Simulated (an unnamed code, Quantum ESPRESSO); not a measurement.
# Y(0001), 4 layers: capacitance across a vacuum gap, part 4 of 5

Wanted: the capacitance of Y(0001), 4 layers by the effective screening medium.

Quantum ESPRESSO 7.5; plane-wave DFT, PBEsol, GBRV ultrasoft pseudopotentials; geometry by the unnamed code with PAW datasets.

So far. Step 8 (Ground state: charge 0.0692 e): The electrode's potential over the Fermi level goes from 5.253 to 7.324 eV, the far face's from 3.361 to 3.360 eV. Step 8 (Ground state: charge 0.0692 e): Gauss's law asks for a slope of 180.95 q/A = 1.085 eV/Å in the gap; the run gives 1.093.

**10. SCF with pw.x: constant Fermi level -5.0 eV**

GC-SCF turns the question round: the Fermi level is set (gcscf_mu, against the electrode) and the charge is found.

The input, mu0.in:

```
&control
  prefix = 'mu0'
  outdir = './out'
  pseudo_dir = './pseudo'
  calculation = 'scf'
  tprnfor = .true.
/
&system
  ibrav = 0
  nat = 4
  ntyp = 1
  ecutwfc = 40
  ecutrho = 200
  occupations = 'smearing'
  smearing = 'mv'
  degauss = 0.02
  assume_isolated = 'esm'
  esm_bc = 'bc3'
  lgcscf = .true.
  gcscf_mu = -5.0
  gcscf_conv_thr = 0.001
/
&electrons
  conv_thr = 1e-09
  mixing_beta = 0.2
  electron_maxstep = 160
  mixing_mode = 'TF'
  diagonalization = 'rmm-davidson'
  diago_rmm_conv = .false.
  diago_full_acc = .true.
/
ATOMIC_SPECIES
  Y   88.9058  y_pbesol_v1.4.uspp.F.UPF
CELL_PARAMETERS angstrom
  3.64999999999238 0.00000000000000 0.00000000000000
  1.82499999999619 3.16099272380660 0.00000000000000
  0.00000000000000 0.00000000000000 23.60122500000000
ATOMIC_POSITIONS crystal
  Y   0.666666666667 0.666666666667 -0.117190596783
  Y   0.000000000000 0.000000000000 0.004289326417
  Y   0.666666666667 0.666666666667 0.126878134243
  Y   -0.000000000000 0.000000000000 0.244302642874
K_POINTS automatic
  6 6 1 0 0 0
```

Started as:

```console
> OMP_NUM_THREADS=1 mpirun -n 4 pw.x -nk 2 -in mu0.in > mu0.out
```

What it wrote:

```text
[banner, memory and clock lines left out]
Program PWSCF v.7.5 starts
[citation notice left out]

[...]
Message from routine iosys:
[...]
Message from routine setup:
[...]
bravais-lattice index     =            0
     lattice parameter (alat)  =       6.8975  a.u.
     unit-cell volume          =    1837.5853 (a.u.)^3
     number of atoms/cell      =            4
     number of atomic types    =            1
     number of electrons       =        44.00
     number of Kohn-Sham states=           26
     kinetic-energy cutoff     =      40.0000  Ry
     charge density cutoff     =     200.0000  Ry
     scf convergence threshold =      1.0E-09
     mixing beta               =       0.2000
     number of iterations used =            8  TF        mixing
     Exchange-correlation= SLA  PW   PSX  PSC
                           (   1   4  10   8   0   0   0)

     Effective Screening Medium Method
     Boundary Conditions: Vacuum-Slab-Metal
     total charge in unit cell        =   0.0000
     grid points for fit at edges     =        4

     >>>>> Grand-Canonical SCF is activated <<<<<
     Initial Total Charge  =     0.000000 e
     Target Fermi Energy   =    -5.000000 eV
     Thr. of Fermi Energy  =     0.001000 eV
     Wave-shift of Kerker  =     0.400000 bohr^-1
     Wave-shift of Hartree =     1.500000 bohr^-1
     Mixing Rate of Fermi  =     0.050000

[...]
PseudoPot. # 1 for Y  read from file:
     ./pseudo/y_pbesol_v1.4.uspp.F.UPF
     Pseudo is Ultrasoft + core correction, Zval = 11.0
     Generated by new atomic code, or converted to UPF format
     Using radial grid of  885 points,  6 beta functions with:
                l(1) =   0
                l(2) =   0
                l(3) =   1
                l(4) =   1
                l(5) =   2
                l(6) =   2
     Q(r) pseudized with  8 coefficients,  rinner =    1.200   1.200   1.200
                                                       1.200   1.200

     atomic species   valence    mass     pseudopotential
     Y                11.00    88.90580     Y ( 1.00)

      6 Sym. Ops. (no inversion) found

[...]
number of k points=     7  Marzari-Vanderbilt smearing, width (Ry)=  0.0200
[...]
Dense  grid:    87717 G-vectors     FFT dimensions: (  32,  32, 216)

     Smooth grid:    62651 G-vectors     FFT dimensions: (  27,  27, 180)

     Initial potential from superposition of free atoms

     starting charge      43.9835, renormalised to      44.0000

     negative rho (up, down):  2.923E-04 0.000E+00
     Starting wfcs are   52 randomized atomic wfcs

     Self-consistent Calculation

     iteration #  1     ecut=    40.00 Ry     beta= 0.20
     Davidson diagonalization with overlap
     ethr =  1.00E-05,  avg # of iterations = 24.6

     negative rho (up, down):  2.027E-04 0.000E+00

     total energy              =    -370.50053129 Ry
     estimated scf accuracy    <       0.07761572 Ry

     total charge of GC-SCF    =      -0.00976866 e
     the Fermi energy          =      -6.18849577 eV
                        (error :       1.18849577 eV)

     iteration #  2     ecut=    40.00 Ry     beta= 0.20
[...]
negative rho (up, down):  1.583E-04 0.000E+00

[...]
total energy              =    -370.50539586 Ry
     estimated scf accuracy    <       0.03504562 Ry

     total charge of GC-SCF    =      -0.00280106 e
     the Fermi energy          =      -4.30847649 eV
                        (error :       0.69152351 eV)

     iteration #  3     ecut=    40.00 Ry     beta= 0.20
     RMM-DIIS diagonalization
     c_bands:  3 eigenvalues not converged
     c_bands:  1 eigenvalues not converged
     c_bands:  1 eigenvalues not converged
[...]
negative rho (up, down):  1.445E-04 0.000E+00

[...]
total energy              =    -370.47704347 Ry
     estimated scf accuracy    <       0.06044036 Ry

     total charge of GC-SCF    =      -0.00403165 e
     the Fermi energy          =      -5.38594894 eV
                        (error :       0.38594894 eV)

     iteration #  4     ecut=    40.00 Ry     beta= 0.20
     RMM-DIIS diagonalization
     c_bands:  1 eigenvalues not converged
[...]
negative rho (up, down):  7.115E-05 0.000E+00

[...]
total energy              =    -370.48245035 Ry
     estimated scf accuracy    <       0.01891155 Ry

     total charge of GC-SCF    =       0.01096301 e
     the Fermi energy          =      -4.60770815 eV
                        (error :       0.39229185 eV)

     iteration #  5     ecut=    40.00 Ry     beta= 0.20
[...]
negative rho (up, down):  6.729E-05 0.000E+00

[...]
total energy              =    -370.49973517 Ry
     estimated scf accuracy    <       0.00891170 Ry

     total charge of GC-SCF    =       0.00920411 e
     the Fermi energy          =      -5.00589785 eV
                        (error :       0.00589785 eV)

     iteration #  6     ecut=    40.00 Ry     beta= 0.20
     RMM-DIIS diagonalization
     c_bands:  1 eigenvalues not converged
[...]
negative rho (up, down):  5.726E-05 0.000E+00

[...]
total energy              =    -370.51156202 Ry
     estimated scf accuracy    <       0.00535946 Ry

     total charge of GC-SCF    =       0.00790736 e
     the Fermi energy          =      -4.83363320 eV
                        (error :       0.16636680 eV)

[...]
iteration # 32     ecut=    40.00 Ry     beta= 0.20
     RMM-DIIS diagonalization
[...]
negative rho (up, down):  1.731E-04 0.000E+00

[...]
total energy              =    -370.50784001 Ry
     estimated scf accuracy    <          4.1E-09 Ry

     total charge of GC-SCF    =       0.03018393 e
     the Fermi energy          =      -4.99998064 eV
                        (error :       0.00001936 eV)

     iteration # 33     ecut=    40.00 Ry     beta= 0.20
     RMM-DIIS diagonalization
[...]
negative rho (up, down):  1.669E-04 0.000E+00

[...]
total energy              =    -370.50793576 Ry
     estimated scf accuracy    <       0.00000001 Ry

     total charge of GC-SCF    =       0.03016984 e
     the Fermi energy          =      -4.99955991 eV
                        (error :       0.00044009 eV)

     iteration # 34     ecut=    40.00 Ry     beta= 0.20
     RMM-DIIS diagonalization
[...]
negative rho (up, down):  1.680E-04 0.000E+00

[...]
total energy              =    -370.50794170 Ry
     estimated scf accuracy    <          5.3E-09 Ry

     total charge of GC-SCF    =       0.03019218 e
     the Fermi energy          =      -4.99959008 eV
                        (error :       0.00040992 eV)

     iteration # 35     ecut=    40.00 Ry     beta= 0.20
[...]
negative rho (up, down):  1.742E-04 0.000E+00

[...]
End of self-consistent calculation

          k = 0.0000 0.0000 0.0000 (  7715 PWs)   bands (ev):

   -48.0964 -48.0382 -47.5308 -47.4395 -28.1914 -28.1564 -27.8827 -27.8827
   -27.8291 -27.8291 -27.6391 -27.3600 -27.3517 -27.3517 -27.2593 -27.2593
    -9.4099  -8.7989  -7.9068  -7.0940  -4.8570  -4.7294  -4.2428  -3.8438
    -3.5041  -3.5041

          k = 0.0000 0.1925 0.0000 (  7784 PWs)   bands (ev):

   -48.0878 -48.0295 -47.5216 -47.4317 -28.1728 -28.1387 -27.9782 -27.9269
   -27.9044 -27.8511 -27.6240 -27.4524 -27.3751 -27.3584 -27.3372 -27.2784
    -8.8542  -8.2620  -7.3918  -6.5789  -4.9113  -4.7448  -4.6950  -4.1408
    -4.0863  -3.9195

[...]
the Fermi energy is    -4.9998 ev

!    total energy              =    -370.50788261 Ry
     estimated scf accuracy    <          7.3E-10 Ry

!    total charge of GC-SCF    =       0.03029747 e
     smearing contrib. (-TS)   =      -0.00398433 Ry
     internal energy E=F+TS    =    -370.50389828 Ry

     The total energy is F=E-TS. E is the sum of the following terms:
     one-electron contribution =  -18865.41293924 Ry
     hartree contribution      =    9419.78513271 Ry
     xc contribution           =    -108.43700953 Ry
     ewald contribution        =    9183.57205189 Ry
     pot.stat. contrib. (-muN) =      -0.01113411 Ry

     convergence has been achieved in  35 iterations

     negative rho (up, down):  1.742E-04 0.000E+00

     Forces acting on atoms (cartesian axes, Ry/au):

     atom    1 type  1   force =     0.00000000    0.00000000    0.01259775
     atom    2 type  1   force =     0.00000000    0.00000000   -0.00673170
     atom    3 type  1   force =     0.00000000    0.00000000    0.00023300
     atom    4 type  1   force =     0.00000000    0.00000000   -0.00568498

     Total force =     0.015375     Total SCF correction =     0.000482

[...]
```

Numbers from this step:

| Property | Result |
| --- | --- |
| Fermi energy | -5.000 eV |
| charge found by GC-SCF | 0.03030 e |
| vacuum line at the lower end of the cell, over the Fermi level | 3.350 eV |
| slope of the potential above | 0.4790 eV/Å |
| vacuum line at the upper end of the cell, over the Fermi level | 5.002 eV |

The potential energy, planar mean oscillates, so the rows of the table below give means over windows of 1 Å about each position, cut where the curve ends. Its maxima inside the range that stand out by 2 % of the span (Å: eV): -1.3: 1.06, 1.5: 0.929, 4.4: 0.724. Its minima: -2.7: -20.2, 0.1: -19.9, 3.0: -19.7, 5.8: -20.2.

Electrostatic potential energy of an electron; zero at the Fermi level. Potential energy, planar mean against z; means over each step:

| z (Å) | potential energy, planar mean (eV) |
| --- | --- |
| -11 | 3.35 |
| -10 | 3.35 |
| -9 | 3.35 |
| -8 | 3.35 |
| -7 | 3.34 |
| -6 | 3.27 |
| -5 | 2.74 |
| -4 | -0.535 |
| -3 | -15.5 |
| -2 | -5.58 |
| -1 | -1.09 |
| 0 | -16.0 |
| 1 | -3.52 |
| 2 | -2.26 |
| 3 | -16.3 |
| 4 | -2.09 |
| 5 | -5.64 |
| 6 | -15.4 |
| 7 | -0.633 |
| 8 | 2.75 |
| 9 | 3.62 |
| 10 | 4.14 |
| 11 | 4.62 |

Gauss's law asks for a slope of 180.95 q/A = 0.475 eV/Å in the gap; the run gives 0.479.

**11. Self-consistent run: constant Fermi level -6.0 eV**

mu1.in is the input of step 10 with these lines changed:

```diff
@@ -1,3 +1,3 @@
 &control
-  prefix = 'mu0'
+  prefix = 'mu1'
   outdir = './out'
@@ -19,3 +19,3 @@
   lgcscf = .true.
-  gcscf_mu = -5.0
+  gcscf_mu = -6.0
   gcscf_conv_thr = 0.001
```

Started as:

```console
> OMP_NUM_THREADS=1 mpirun -n 4 pw.x -nk 2 -in mu1.in > mu1.out
```

What it wrote:

```text
[banner, memory and clock lines left out]
Program PWSCF v.7.5 starts
[...]
Message from routine iosys:
[...]
Message from routine setup:
[...]
number of electrons       =        44.00
     number of Kohn-Sham states=           26
     kinetic-energy cutoff     =      40.0000  Ry
     charge density cutoff     =     200.0000  Ry
[...]
number of k points=     7  Marzari-Vanderbilt smearing, width (Ry)=  0.0200
[...]
Dense  grid:    87717 G-vectors     FFT dimensions: (  32,  32, 216)
[...]
negative rho (up, down):  2.923E-04 0.000E+00
     Starting wfcs are   52 randomized atomic wfcs
[...]
negative rho (up, down):  2.020E-04 0.000E+00
[...]
estimated scf accuracy    <       0.07278132 Ry
[...]
the Fermi energy          =      -6.23849577 eV
[...]
negative rho (up, down):  1.526E-04 0.000E+00
[...]
estimated scf accuracy    <       0.03313300 Ry
[...]
the Fermi energy          =      -5.36776913 eV
[...]
negative rho (up, down):  8.931E-05 0.000E+00
[...]
estimated scf accuracy    <       0.02261644 Ry
[...]
the Fermi energy          =      -5.70707211 eV
[...]
negative rho (up, down):  7.816E-05 0.000E+00
[...]
estimated scf accuracy    <       0.12671590 Ry
[...]
the Fermi energy          =      -5.07806213 eV
[...]
negative rho (up, down):  6.553E-05 0.000E+00
[...]
estimated scf accuracy    <       0.01374115 Ry
[...]
the Fermi energy          =      -5.70317541 eV
[...]
negative rho (up, down):  4.357E-05 0.000E+00
[...]
estimated scf accuracy    <       0.00519895 Ry
[...]
the Fermi energy          =      -5.83391703 eV
[...]
negative rho (up, down):  2.687E-05 0.000E+00
[...]
estimated scf accuracy    <       0.00116507 Ry
[...]
the Fermi energy          =      -5.88966213 eV
[...]
negative rho (up, down):  1.281E-05 0.000E+00
[...]
estimated scf accuracy    <       0.00259916 Ry
[...]
the Fermi energy          =      -6.02967065 eV
[...]
negative rho (up, down):  8.935E-06 0.000E+00
[...]
estimated scf accuracy    <       0.00077772 Ry
[...]
the Fermi energy          =      -5.89626426 eV
[...]
negative rho (up, down):  4.665E-06 0.000E+00
[...]
estimated scf accuracy    <       0.00018475 Ry
[...]
the Fermi energy          =      -5.95112233 eV
[...]
negative rho (up, down):  9.828E-07 0.000E+00
[...]
estimated scf accuracy    <       0.00024302 Ry
[...]
the Fermi energy          =      -5.97326759 eV
[...]
negative rho (up, down):  3.225E-07 0.000E+00
[...]
estimated scf accuracy    <       0.00004604 Ry
[...]
the Fermi energy          =      -5.98166573 eV
[...]
negative rho (up, down):  6.537E-08 0.000E+00
[...]
estimated scf accuracy    <       0.00007213 Ry
[...]
the Fermi energy          =      -5.95193744 eV
[...]
negative rho (up, down):  3.801E-08 0.000E+00
[...]
estimated scf accuracy    <       0.00009894 Ry
[...]
the Fermi energy          =      -5.99196279 eV
[...]
negative rho (up, down):  1.962E-08 0.000E+00
[...]
estimated scf accuracy    <       0.00001966 Ry
[...]
the Fermi energy          =      -5.97855526 eV
[...]
negative rho (up, down):  1.364E-08 0.000E+00
[...]
estimated scf accuracy    <       0.00005410 Ry
[...]
the Fermi energy          =      -5.99750130 eV
[...]
estimated scf accuracy    <       0.00000867 Ry
[...]
the Fermi energy          =      -5.98850538 eV
[...]
estimated scf accuracy    <       0.00001204 Ry
[...]
the Fermi energy          =      -5.99428143 eV
[...]
estimated scf accuracy    <       0.00000194 Ry
[...]
the Fermi energy          =      -5.98935339 eV
[...]
estimated scf accuracy    <       0.00000118 Ry
[...]
the Fermi energy          =      -5.99271351 eV
[...]
negative rho (up, down):  6.395E-08 0.000E+00
[...]
estimated scf accuracy    <       0.00000073 Ry
[...]
the Fermi energy          =      -5.99403613 eV
[...]
negative rho (up, down):  2.572E-07 0.000E+00
[...]
estimated scf accuracy    <       0.00000134 Ry
[...]
the Fermi energy          =      -5.99908678 eV
[...]
negative rho (up, down):  6.600E-07 0.000E+00
[...]
estimated scf accuracy    <       0.00000023 Ry
[...]
the Fermi energy          =      -5.99786105 eV
[...]
negative rho (up, down):  2.732E-05 0.000E+00
[...]
estimated scf accuracy    <       0.00000087 Ry
[...]
the Fermi energy          =      -6.00021032 eV
[...]
negative rho (up, down):  3.380E-05 0.000E+00
[...]
estimated scf accuracy    <       0.00000008 Ry
[...]
the Fermi energy          =      -5.99965298 eV
[...]
negative rho (up, down):  1.088E-04 0.000E+00
[...]
estimated scf accuracy    <       0.00000009 Ry
[...]
the Fermi energy          =      -6.00000794 eV
[...]
negative rho (up, down):  1.761E-04 0.000E+00
[...]
estimated scf accuracy    <       0.00000007 Ry
[...]
the Fermi energy          =      -6.00086329 eV
[...]
negative rho (up, down):  1.752E-04 0.000E+00
[...]
estimated scf accuracy    <       0.00000003 Ry
[...]
the Fermi energy          =      -6.00017024 eV
[...]
negative rho (up, down):  1.734E-04 0.000E+00
[...]
estimated scf accuracy    <       0.00000004 Ry
[...]
the Fermi energy          =      -6.00002177 eV
[...]
negative rho (up, down):  1.708E-04 0.000E+00
[...]
estimated scf accuracy    <       0.00000001 Ry
[...]
the Fermi energy          =      -5.99990854 eV
[...]
negative rho (up, down):  1.716E-04 0.000E+00
[...]
estimated scf accuracy    <       0.00000001 Ry
[...]
the Fermi energy          =      -5.99962857 eV
[...]
negative rho (up, down):  1.835E-04 0.000E+00
[...]
estimated scf accuracy    <          9.4E-09 Ry
[...]
the Fermi energy          =      -5.99968585 eV
[...]
negative rho (up, down):  1.911E-04 0.000E+00
[...]
estimated scf accuracy    <          3.7E-09 Ry
[...]
the Fermi energy          =      -5.99962111 eV
[...]
negative rho (up, down):  2.039E-04 0.000E+00
[...]
estimated scf accuracy    <          4.4E-09 Ry
[...]
the Fermi energy          =      -5.99965343 eV
[...]
negative rho (up, down):  2.100E-04 0.000E+00
[...]
estimated scf accuracy    <          5.4E-09 Ry
[...]
the Fermi energy          =      -5.99967199 eV
[...]
negative rho (up, down):  1.898E-04 0.000E+00
[...]
estimated scf accuracy    <          1.5E-09 Ry
[...]
the Fermi energy          =      -5.99989701 eV
[...]
negative rho (up, down):  1.864E-04 0.000E+00
[...]
the Fermi energy is    -5.9999 ev
!    total energy              =    -370.51064599 Ry
     estimated scf accuracy    <          9.9E-10 Ry
!    total charge of GC-SCF    =       0.04740967 e
     smearing contrib. (-TS)   =      -0.00392488 Ry
     internal energy E=F+TS    =    -370.50672111 Ry
[...]
one-electron contribution =  -18862.17213651 Ry
     hartree contribution      =    9416.54655405 Ry
     xc contribution           =    -108.43228325 Ry
     ewald contribution        =    9183.57205189 Ry
[...]
convergence has been achieved in  37 iterations
     negative rho (up, down):  1.864E-04 0.000E+00
[...]
Total force =     0.015310     Total SCF correction =     0.000453
[...]
```

This step gave:

```
Fermi energy                                                   : -6.000 eV
charge found by GC-SCF                                         : 0.04741 e
vacuum line at the lower end of the cell, over the Fermi level : 3.352 eV
slope of the potential above                                   : 0.7491 eV/Å
vacuum line at the upper end of the cell, over the Fermi level : 6.003 eV
```

Gauss's law asks for a slope of 180.95 q/A = 0.744 eV/Å in the gap; the run gives 0.749.

(Part 4 of 5 ends here.)

[Logs are printed without paths, hosts, clocks, repeated set-up lines and the standing remarks that a program may print on its own settings, such as how far it seeks lower states.]

[Hosts, paths, dates, database ids (printed as entryN), source tags and the programs' standing remarks are cut or masked in the printed files.]

[Maps of the electrostatic potential energy from the unnamed code leave out the sawtooth potential of an applied field or a dipole correction, so their vacuum need not be flat; planar profiles and work functions include it.]
